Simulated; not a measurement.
# Nb wire along [100], 2 atoms a period: bands by functional and under strain, part 2 of 3

Aim: is the Nb wire along [100], 2 atoms a period a metal or a semiconductor?

DFT PBE, plane waves, PAW; relaxation of a wire's period (the session's first sound run).

So far. Step 2 (Relaxing the period): The cell's length comes to 2.828 Å with spin left out. That is -15 % against the start, more than a small adjustment.

## (3) Bands of the perfect wire

This step: DFT PBE, plane waves, PAW; channels and complex bands of a perfect wire.

At the relaxed period the Bloch states of the perfect wire are found at each energy: those that move forward count the open channels, and those that decay describe how a disturbance dies away inside the wire itself. An energy step of 0.035 eV is under the 0.039 eV that the program asks for its thermal average at 300 K.

input.yaml

```yaml
crystal:
  lattice:
    - [8.455, 0.0, 0.0]
    - [0.0, 8.455, 0.0]
    - [0.0, 0.0, 2.8283752366]
  atoms:
    - { symbol: Nb, position: [0.418311599, 0.418311599, 0.0] }
    - { symbol: Nb, position: [0.581688401, 0.581688401, 0.5] }
kpoints:
  mp_grid: { grid: [1, 1, 29] }
  band_path: { path: ["Γ", Z], npoints: 50 }
scf:
  occupations: { method: fermi_dirac, width: 0.05 }
hamiltonian:
  xc: pbe
output:
  transmission:
    e_range: [-2, 2]
    de: 0.035
    kmesh: [1, 1]
    reduced_basis: true
    leads: [[0, 0]]
  dos: { e_range: [-5, 4] }
  write_potential: true
  write_density: true
  volumetric_format: npy
  elf: true
```

The run is started by

```console
$ dft run input.yaml --threads 8 --pin off --max-ram 16384MiB --backend cpu --events-out ev --progress --plain --runs-dir out
```

Numbers of over 12 decimals in the logs are rounded to 6 here.

The log of the run:

```text
[...]
Crystal: 2 atoms, lattice volume = 202.192 Å³
Basis set: ecut = 420 eV, 3925 PW (Γ)
Bands: 17, of which v1, the nominal top of the filled ones, is band 13 counted from 1 (12 counted from 0)
Symmetry: 8 space group operations
[...]
k-points: 15 of 29
[...]
SCF iter   1: F=—  HF=-9098.979822 eV  |F-HF|=—  |Δ(HF+E_count)|=         —  Δρ=5.76e-3  dr2=4.47e-2  ethr=1.77e-3  ⟨swp⟩=5.5  Hψ=1251  notcnv=0
[...]
SCF iter   7: F=-9098.982099 eV  HF=-9098.982099 eV  |F-HF|=1.78e-8  |Δ(HF+E_count)|=   6.05e-7  Δρ=3.24e-6  dr2=2.85e-8  ethr=3.85e-10  ⟨swp⟩=4.3  Hψ=825  notcnv=0
SCF 1 converged in 7 iterations: F = -9098.982099 eV  dr2 = 2.85e-8
[...]
NSCF: frozen V_eff on 51 k-points
transmission: 4 of 24 steps passed
transmission: 8 of 24 steps passed
[...]
transmission: 24 of 24 steps passed
WARN: The output density's exchange-correlation potential varies sharply where the density is thin. Do not read a vacuum level from v_tot or v_xc, or from such a field of the output density. On a cell that repeats whose density bears no net charge and no dipole along the vacuum's axis use v_es (v_loc + v_h of the components); under efield.dipole_correction with no amplitude use v_es + v_field, which holds any externa [...]
SCF converged after 7 iterations
Free energy (F): -9098.982099 eV
[...]
Internal energy: -9098.969019 eV  (E = F + TS)
E sigma→0 (E₀):  -9098.975559 eV
Entropy (-TS):   -0.013080 eV (-6.540 meV/atom)
Fermi energy:    0.463559 eV
[...]
--- Band table (eV; the first three rows and the last of 15) ---
  k-point 0: bands = [... 9 lower, -2.6206, -1.0646, -0.7702, 0.5382, 0.5863, 1.3115, 1.3297, 1.8268]
  k-point 1: bands = [... 9 lower, -2.5764, -1.0611, -0.7517, 0.2770, 0.8309, 1.2632, 1.3544, 1.8172]
  k-point 2: bands = [... 9 lower, -2.4461, -1.0516, -0.6966, -0.0111, 1.0715, 1.1246, 1.4288, 1.7879]
  k-point 14: bands = [... 9 lower, -1.5248, -1.4976, -1.3242, 1.6963, 1.9024, 2.4003, 2.4361, 2.5891]
--- Transmission ---
  basis      : 621 plane waves across, 4 finite elements along
  points     : 1, standing for a mesh of 1 x 1
  filling    : by the input's occupations and mesh, since the crystals that have channels conduct as metals do. If one of these is a semiconductor, that mesh has misplaced its level
  energies   : 115 from -2.000000 to 1.990000 eV about the Fermi level, 0.035000 eV apart; the leads are filled to 0.000000 eV, and channels, transmission and decay are at -0.005000 eV
  crystal 0  : Nb2, at the sites [0, 0], period 2.8284 Å: whole cells are its period
    offset         : up to 0.0000 Å between an atom of the period and one for which it stands
    filled         : 19.8 meV under the level at which it is neutral
    channels       : 4.000000e0 a spin
    conductance    : 4.2872e14 S/m² at 300 K; may be off by some 0.0 % by where its bands' edges are placed, 1.1 % from the distance to neutral
```

Wall time 7.6 s (8 threads of AMD EPYC 9R45 (Zen 5), shared host); peak memory 1.1 GiB; 37 s of CPU time.

In the SCF lines HF is the Harris–Foulkes energy and dr2 the Hartree energy of the density residual, in eV; the loop may stop once dr2 is under the threshold and the program's other checks hold. Hψ counts applications of the Hamiltonian.

Numbers from this step:

```
energy at zero smearing                                  : -9098.9756 eV
channels at the energy nearest the Fermi level, one spin : 4
conductance of the lead as this run defines it           : 3.956 G₀
band gap                                                 : 0 eV
```

The open channels of the lead, one spin by energy, zero at the Fermi level:

| energy (eV) | open channels of the lead, one spin |
| --- | --- |
| -2.00 | 4 |
| -1.90 | 4 |
| -1.79 | 4 |
| -1.69 | 4 |
| -1.58 | 4 |
| -1.48 | 3 |
| -1.37 | 3 |
| -1.23 | 6 |
| -1.12 | 6 |
| -1.02 | 6 |
| -0.92 | 6 |
| -0.81 | 6 |
| -0.70 | 6 |
| -0.60 | 4 |
| -0.49 | 4 |
| -0.39 | 4 |
| -0.28 | 4 |
| -0.18 | 4 |
| -0.07 | 4 |
| -0.01 | 4 |
| 0.07 | 4 |
| 0.17 | 4 |
| 0.28 | 4 |
| 0.38 | 4 |
| 0.48 | 4 |
| 0.59 | 4 |
| 0.69 | 4 |
| 0.80 | 4 |
| 0.91 | 4 |
| 1.01 | 6 |
| 1.11 | 8 |
| 1.22 | 8 |
| 1.36 | 8 |
| 1.47 | 7 |
| 1.57 | 4 |
| 1.68 | 4 |
| 1.78 | 4 |
| 1.89 | 4 |
| 1.99 | 4 |

The slowest values at each energy, most degenerate partners merged, listed up to 1.5 1/Å. Table of Im kz of the slowest decaying states by energy, zero at the Fermi level:

| energy (eV) | decay 1 (Å⁻¹) | decay 2 (Å⁻¹) | decay 3 (Å⁻¹) | decay 4 (Å⁻¹) |
| --- | --- | --- | --- | --- |
| -2.000 | 0.0577 | 0.484 | 0.581 | 0.877 |
| -1.790 | 0.0931 | 0.414 | 0.472 | 0.842 |
| -1.615 | 0.0878 | 0.313 | 0.344 | 0.812 |
| -1.405 | 0.0483 | 0.225 | 0.232 | 0.774 |
| -1.195 | 0.332 | 0.735 | 0.871 | 0.983 |
| -0.985 | 0.375 | 0.694 | 0.834 | 0.953 |
| -0.810 | 0.394 | 0.658 | 0.802 | 0.927 |
| -0.600 | 0.0446 | 0.403 | 0.613 | 0.762 |
| -0.390 | 0.0598 | 0.403 | 0.564 | 0.719 |
| -0.215 | 0.103 | 0.397 | 0.521 | 0.680 |
| -0.005 | 0.133 | 0.384 | 0.465 | 0.630 |
| 0.205 | 0.141 | 0.363 | 0.403 | 0.576 |
| 0.415 | 0.136 | 0.331 | 0.332 | 0.516 |
| 0.590 | 0.120 | 0.258 | 0.298 | 0.462 |
| 0.800 | 0.0820 | 0.125 | 0.240 | 0.391 |
| 1.010 | 0.130 | 0.137 | 0.316 | 0.585 |
| 1.185 | 0.194 | 0.249 | 0.538 | 0.571 |
| 1.395 | 0.142 | 0.149 | 0.242 | 0.473 |
| 1.605 | 0.0338 | 0.0460 | 0.286 | 0.379 |
| 1.815 | 0.0412 | 0.0418 | 0.306 | 0.397 |

Electronic bands along the path, in eV, zero at the Fermi level:

| point | band 10 | band 11 | band 12 | band 13 | band 14 | band 15 | band 16 | band 17 |
| --- | --- | --- | --- | --- | --- | --- | --- | --- |
| Γ | -3.08 | -1.53 | -1.23 | 0.07 | 0.12 | 0.85 | 0.87 | 1.36 |
| halfway | -1.58 | -1.21 | -1.08 | -0.78 | -0.43 | 1.09 | 1.14 | 1.51 |
| Z | -2.01 | -1.88 | -1.88 | 1.34 | 1.34 | 1.97 | 1.97 | 2.24 |

The electronic bands as a text plot (rows in eV, shown from -3.8 to 1.2 only):

```
    1.1 |          *************************   ***  *       ***
    0.9 |**********  ****              ********   **     ***
    0.7 |    ********                            *    ***
    0.5 |    ***   ***                          *   **
    0.3 | ***         **                     ***  **
    0.1 |**             ***                 *   **
   -0.1 |  ***             ***             *****
   -0.3 |     **              ***   ********
   -0.6 |       ****            ****    **
   -0.8 |           **    ******   ***** ********
   -1.0 |            *****            ***        ***
   -1.2 |************    *****    *****  ***        **
   -1.4 |               ***   ******        ****      ****
   -1.6 |***************   ****************     ****      ***
   -1.8 |                     **           ****************  ****
   -2.0 |                  ***    ********          *************
   -2.2 |                **     **        ****************
   -2.4 |              **     **
   -2.6 |           ***    ***
   -2.9 |      *****     **
   -3.1 |******        **
   -3.3 |            **
   -3.5 |        ****
   -3.7 |********
         Γ                                                      Z
```

Electrostatic potential energy in the ca plane at fractional y = 0.418, with atoms of Nb within 0.2 Å of it. With pseudopotentials it is smooth inside the atoms' cores, unlike the true potential.

Values in eV, 24 rows by 15 columns, each cell a mean:
```
  4   4   4   4   4   4   4   4   4   4   4   4   4   4   4
  4   4   4   4   4   4   4   4   4   4   4   4   4   4   4
  4   4   4   4   4   4   4   4   4   4   4   4   4   4   4
  4   4   4   4   4   4   4   4   4   4   4   4   4   4   4
  4   4   4   4   4   4   4   4   4   4   4   4   4   4   4
  4   4   4   4   4   4   3   3   3   3   4   4   4   4   4
  4   4   4   4   3   3   3   3   3   3   3   3   4   4   4
  4   4   4   3   3   2   2   2   2   2   2   3   3   4   4
  3   3   3   3   2   2   1   1   1   1   2   2   3   3   3
  1   1   1   1   1   1   0   0   0   0   1   1   1   1   1
 -8  -7  -6  -4  -2  -1   0   0   0   0  -1  -2  -4  -6  -7
-38 -35 -28 -18 -10  -4  -2  -1  -1  -2  -4 -10 -18 -28 -35
-70 -69 -60 -43 -25 -11  -5  -2  -2  -5 -11 -25 -43 -60 -69
-74 -74 -74 -59 -37 -17  -7  -3  -3  -7 -17 -37 -59 -74 -74
-74 -74 -69 -52 -31 -15  -6  -3  -3  -6 -15 -31 -52 -69 -74
-51 -48 -39 -27 -15  -7  -3  -1  -1  -3  -7 -15 -27 -39 -48
-17 -16 -13  -8  -4  -2   0   1   1   0  -2  -4  -8 -13 -16
 -4  -3  -2  -1   0   1   2   2   2   2   1   0  -1  -2  -3
  1   1   1   2   2   3   3   3   3   3   3   2   2   1   1
  3   3   3   3   3   3   3   4   4   3   3   3   3   3   3
  3   3   3   3   4   4   4   4   4   4   4   4   3   3   3
  4   4   4   4   4   4   4   4   4   4   4   4   4   4   4
  4   4   4   4   4   4   4   4   4   4   4   4   4   4   4
  4   4   4   4   4   4   4   4   4   4   4   4   4   4   4
```
Columns run along c (2.8 Å; values clipped at the 3rd and 97th percentile), rows up along a (8.5 Å). Atoms in or near the plane, at fractional coordinates: Nb at (0.00, 0.42).

Valence density in the ca plane at fractional y = 0.418, with atoms of Nb within 0.2 Å of it. It is the smooth field of the valence electrons, not physical close to the nuclei.

Ten steps, logarithmic in the rise over the least value, from '0' (0.0 e/Å³) to '9' (5.0 e/Å³), each cell a mean:
```
000000000000000
000000000000000
000000000000000
000000000000000
000000000000000
000000000000000
111111111111111
111111111111111
222222222222222
333333333333333
544444444444444
877654444445677
999875444457899
999976444467999
999875444457899
888754333345788
555433222233455
222221111112222
111111111111111
000000000000000
000000000000000
000000000000000
000000000000000
000000000000000
```
Columns run along c (2.8 Å), rows up along a (8.5 Å). Atoms in or near the plane, at fractional coordinates: Nb at (0.00, 0.42).

ELF in the ca plane at fractional y = 0.418, with atoms of Nb within 0.2 Å of it. It is the smooth field of the valence electrons, not physical close to the nuclei.

Ten even steps from '_' (0.01) to '@' (0.74), each cell a mean:
```
______________________________
______________________________
....________________________..
::::......____________......::
------::......____......::----
++++==--::............::--==++
##**++==--::........::--==++**
%%####++==--::::::::--==++####
%%####**++==--::::--==++**####
++++++**++++========++++**++++
------====++++++++++++====----
####**++====++****++====++**##
%%@@@@%%**====++++====**%%@@@@
::==%%@@##==::----::==##@@%%==
**##@@@@##==::----::==##@@@@##
@@@@@@##++------------++##@@@@
++++==--::----++++----::--==++
........::--==++++==--::......
____....::--==++++==--::....__
____....::::--====--::::....__
______......::::::::......____
______________....____________
______________________________
______________________________
```
Columns run along c (2.8 Å), rows up along a (8.5 Å). Atoms in or near the plane, at fractional coordinates: Nb at (0.00, 0.42).

By hand: the program gives 4.2872 × 10^14 S/m² over the cell's cross-section of 71.49 Å² = 7.149 × 10^-19 m², so one cell conducts 3.065 × 10^-4 S. Divided by G0 = 2e²/h = 7.748 × 10^-5 S this is 3.96 G0, a resistance of 3.26 kΩ.

At the computed energy nearest the Fermi level there are 4 channels a spin, and the thermal average gives 3.96 G₀.

## (4) Levels at the same atoms, level LDA, cutoff 420 eV

This step: DFT LDA, plane waves, PAW; bands of a perfect wire at the PBE geometry.

The atoms stay at the PBE geometry and the functional changes. At fixed atoms LDA and the gradient-corrected functionals usually give like bands; this run checks that. Against the first PBE run of this kind, the mesh along the wire has 22 points against 29.

input.yaml, the sections that differ from step 3:

```yaml
kpoints:
  mp_grid: { grid: [1, 1, 22] }
  band_path: { path: ["Γ", Z], npoints: 50 }
hamiltonian:
  xc: lda
# crystal, scf: as in step 3
# output: removed
```

The log of the run:

```text
[...]
Crystal: 2 atoms, lattice volume = 202.192 Å³
Basis set: ecut = 420 eV, 3925 PW (Γ)
Bands: 17, of which v1, the nominal top of the filled ones, is band 13 counted from 1 (12 counted from 0)
Symmetry: 8 space group operations
[...]
k-points: 12 of 22
[...]
SCF iter   1: F=—  HF=-8878.832662 eV  |F-HF|=—  |Δ(HF+E_count)|=         —  Δρ=5.82e-3  dr2=4.18e-2  ethr=1.77e-3  ⟨swp⟩=5.7  Hψ=1012  notcnv=0
[...]
SCF iter   7: F=-8878.827712 eV  HF=-8878.827712 eV  |F-HF|=4.73e-8  |Δ(HF+E_count)|=   1.46e-7  Δρ=5.40e-6  dr2=9.28e-8  ethr=3.85e-10  ⟨swp⟩=1.2  Hψ=608  notcnv=0
SCF 1 converged in 7 iterations: F = -8878.827712 eV  dr2 = 9.28e-8
[...]
SCF converged after 7 iterations
Free energy (F): -8878.827712 eV
[...]
Internal energy: -8878.811863 eV  (E = F + TS)
E sigma→0 (E₀):  -8878.819787 eV
Entropy (-TS):   -0.015849 eV (-7.924 meV/atom)
Fermi energy:    0.224423 eV
[...]
--- Band table (eV; the first three rows and the last of 12) ---
  k-point 0: bands = [... 9 lower, -2.9050, -1.3177, -1.0635, 0.2910, 0.2957, 1.0190, 1.0500, 1.5550]
  k-point 1: bands = [... 9 lower, -2.8283, -1.3114, -1.0312, -0.0755, 0.6287, 0.9386, 1.0924, 1.5377]
  k-point 2: bands = [... 9 lower, -2.6044, -1.2960, -0.9354, -0.4486, 0.7133, 0.9110, 1.2204, 1.4851]
  k-point 11: bands = [... 9 lower, -1.8020, -1.6652, -1.6652, 1.4797, 1.4797, 2.1768, 2.1768, 2.4154]
```

Run time: 0.47 s. Hardware: 8 threads; peak memory 0.54 GiB; 2.4 s of CPU time.

Numbers from this step:

```yaml
energy_at_zero_smearing: -8878.8198 eV
```

The electronic bands at the labelled points (eV, zero at the Fermi level):

| point | band 10 | band 11 | band 12 | band 13 | band 14 | band 15 | band 16 | band 17 |
| --- | --- | --- | --- | --- | --- | --- | --- | --- |
| Γ | -3.13 | -1.54 | -1.29 | 0.07 | 0.07 | 0.79 | 0.83 | 1.33 |
| halfway | -1.59 | -1.26 | -1.11 | -0.81 | -0.48 | 1.04 | 1.13 | 1.42 |
| Z | -2.03 | -1.89 | -1.89 | 1.26 | 1.26 | 1.95 | 1.95 | 2.19 |

The electronic bands as a text plot (rows in eV):

```
    2.1 |                                                    ****
    1.8 |                                       ****************
    1.6 |                    ****     **********   **********
    1.3 |********************  *******       ************    ****
    1.1 |        ********************************* **       ***
    0.8 |********   ****                 ***      *      ***
    0.6 |     ******                            **   ****
    0.3 |  ***      ****                       *   **
    0.1 |**             ***                 *** ***
   -0.2 |  ***             ****            *****
   -0.4 |     ***              *************
   -0.7 |        *****       *********  * ******
   -1.0 |             *******         ****      ****
   -1.2 |*************   ******   *****  ***        ***
   -1.5 |***************************        *****      ****
   -1.7 |                      ***  ************ ******    ****
   -2.0 |                    **     ***         *****************
   -2.2 |                 ***   ****   *********************
   -2.5 |              ***    **
   -2.7 |          ****   ****
   -3.0 |    ******     **
   -3.2 |****         **
   -3.5 |        *****
   -3.7 |********
         Γ                                                      Z
```

Bands cross the Fermi level, as under PBE at the relaxed period.

## (5) Another level of theory, level PBEsol, cutoff 420 eV

This step: DFT PBEsol, plane waves, PAW; bands of a perfect wire at the PBE geometry.

The atoms stay at the PBE geometry and the functional changes. At fixed atoms LDA and the gradient-corrected functionals usually give like bands; this run checks that. Against the first PBE run of this kind, the mesh along the wire has 22 points against 29.

Changes to input.yaml since step 4:

```diff
@@ -14,2 +14,2 @@
 hamiltonian:
-  xc: lda
+  xc: pbesol
```

The log of the run:

```text
[...]
Crystal: 2 atoms, lattice volume = 202.192 Å³
Basis set: ecut = 420 eV, 3925 PW (Γ)
Bands: 17, of which v1, the nominal top of the filled ones, is band 13 counted from 1 (12 counted from 0)
Symmetry: 8 space group operations
[...]
k-points: 12 of 22
[...]
Fermi energy:    0.420247 eV
[...]
--- Band table (eV; the first three rows and the last of 12) ---
  k-point 0: bands = [... 9 lower, -2.7181, -1.1397, -0.8527, 0.4769, 0.5069, 1.2460, 1.2662, 1.7494]
  k-point 1: bands = [... 9 lower, -2.6413, -1.1336, -0.8205, 0.1161, 0.8375, 1.1612, 1.3089, 1.7325]
  k-point 2: bands = [... 9 lower, -2.4171, -1.1189, -0.7251, -0.2613, 0.9269, 1.1318, 1.4374, 1.6811]
  k-point 11: bands = [... 9 lower, -1.6198, -1.4866, -1.4866, 1.7188, 1.7188, 2.3614, 2.3614, 2.6286]
[key lines of the parts left out:]
SCF converged after 7 iterations
Free energy (F): -8984.755015 eV
```

The job ended after 0.51 s (8 threads; peak memory 0.56 GiB; 2.5 s of CPU time).

Bands cross the Fermi level, as under PBE at the relaxed period.

## (6) Another level of theory, level r2SCAN, cutoff 500 eV

This step: DFT r2SCAN, plane waves, PAW; bands of a perfect wire at the PBE geometry.

The atoms stay at the PBE geometry and the functional changes. r2SCAN also reads the kinetic-energy density; it often gives larger moments and wider gaps than PBE, at a higher cost. Against the first PBE run of this kind, the cutoff is 500 eV against 420 and the mesh along the wire has 22 points against 29.

Changes to input.yaml since step 5:

```diff
@@ -14,2 +14,2 @@
 hamiltonian:
-  xc: pbesol
+  xc: r2scan
```

The log of the run:

```text
[...]
Crystal: 2 atoms, lattice volume = 202.192 Å³
Basis set: ecut = 500 eV, 5119 PW (Γ), exchange–correlation on 256×256×96 points (64 copies of the dense FFT grid, shifted against one another)
Bands: 17, of which v1, the nominal top of the filled ones, is band 13 counted from 1 (12 counted from 0)
Symmetry: 8 space group operations
[...]
k-points: 12 of 22
[...]
Fermi energy:    0.496933 eV
[...]
--- Band table (eV; the first three rows and the last of 12) ---
  k-point 0: bands = [... 9 lower, -2.8109, -1.1616, -0.7647, 0.5020, 0.6320, 1.4070, 1.4508, 1.8597]
  k-point 1: bands = [... 9 lower, -2.7308, -1.1561, -0.7306, 0.1465, 0.9679, 1.3193, 1.4970, 1.8472]
  k-point 2: bands = [... 9 lower, -2.4964, -1.1432, -0.6295, -0.2611, 1.0744, 1.3204, 1.6366, 1.8081]
  k-point 11: bands = [... 9 lower, -1.6472, -1.5637, -1.5637, 2.0297, 2.0297, 2.5206, 2.5206, 2.9041]
[key lines of the parts left out:]
SCF converged after 7 iterations
Free energy (F): -9121.351377 eV
```

Elapsed: 0.99 s, on 8 threads; peak memory 0.94 GiB.

Bands cross the Fermi level, as under PBE at the relaxed period.

(Continued in part 3 of 3.)

[Logs are printed without paths, hosts, clocks, repeated set-up lines and the standing remarks that a program may print on its own settings, such as how far it seeks lower states.]

[Hosts, paths, dates, database ids (printed as entryN), source tags and the programs' standing remarks are cut or masked in the printed files.]
